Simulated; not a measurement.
Entries from a set of simulations; values are calculated unless marked as measured. Some values are withheld and marked by numbers in brackets.

```
The honeycomb GaP bilayer (AB) under a gate
1.0
     3.87768    0.00000    0.00000
    -1.93884    3.35817    0.00000
     0.00000    0.00000   37.85628
P Ga
2 2
Direct
  0.66667 0.33333 0.44775
  0.00000 0.00000 0.54205
  0.33333 0.66667 0.45913
  0.66667 0.33333 0.55225
# method: plane-wave DFT, PBE-D3(BJ), built-in PAW (and 1 further level or step)
# program: unnamed code
# settings of one run: cutoff 420 eV, 72×72×1 k-mesh, Fermi-Dirac occupations, smearing width 0.02585 eV, 2 layers, stack honeycomb GaP bilayer (AB), gates one, above, added electrons 0, PAW set soft 2, distance from the layer to a gate 5 Å
# cost: 12 runs, 57 min in all on 4 threads of Arm Neoverse V1, shared host (the runs of this entry)
# notes: Spin-orbit coupling is left out.
# gap with uncharged gates: 1.32 eV
# gate voltage at 10×10¹³ holes per cm²: [1]
# gate voltage at 10×10¹³ electrons per cm²: +7.11 V
# total capacitance near 8×10¹³ holes per cm²: 2.24 µF/cm²
```

Q: Give the missing entries.

[1] gate voltage at 10×10¹³ holes per cm² (honeycomb GaP bilayer, AB): -7.82 V. Putting 10×10¹³ holes per cm² on the layer takes -7.82 V on the gate; how far the Fermi level moves against the bands is taken for single layers without spin and with an even electron count alone.

[Logs are printed without paths, hosts, clocks, repeated set-up lines and the standing remarks that a program may print on its own settings, such as how far it seeks lower states.]

[Hosts, paths, dates, database ids (printed as entryN), source tags and the programs' standing remarks are cut or masked in the printed files.]

[Maps of the electrostatic potential energy from the program leave out the sawtooth potential of an applied field or a dipole correction, so their vacuum need not be flat; planar profiles and work functions include it.]
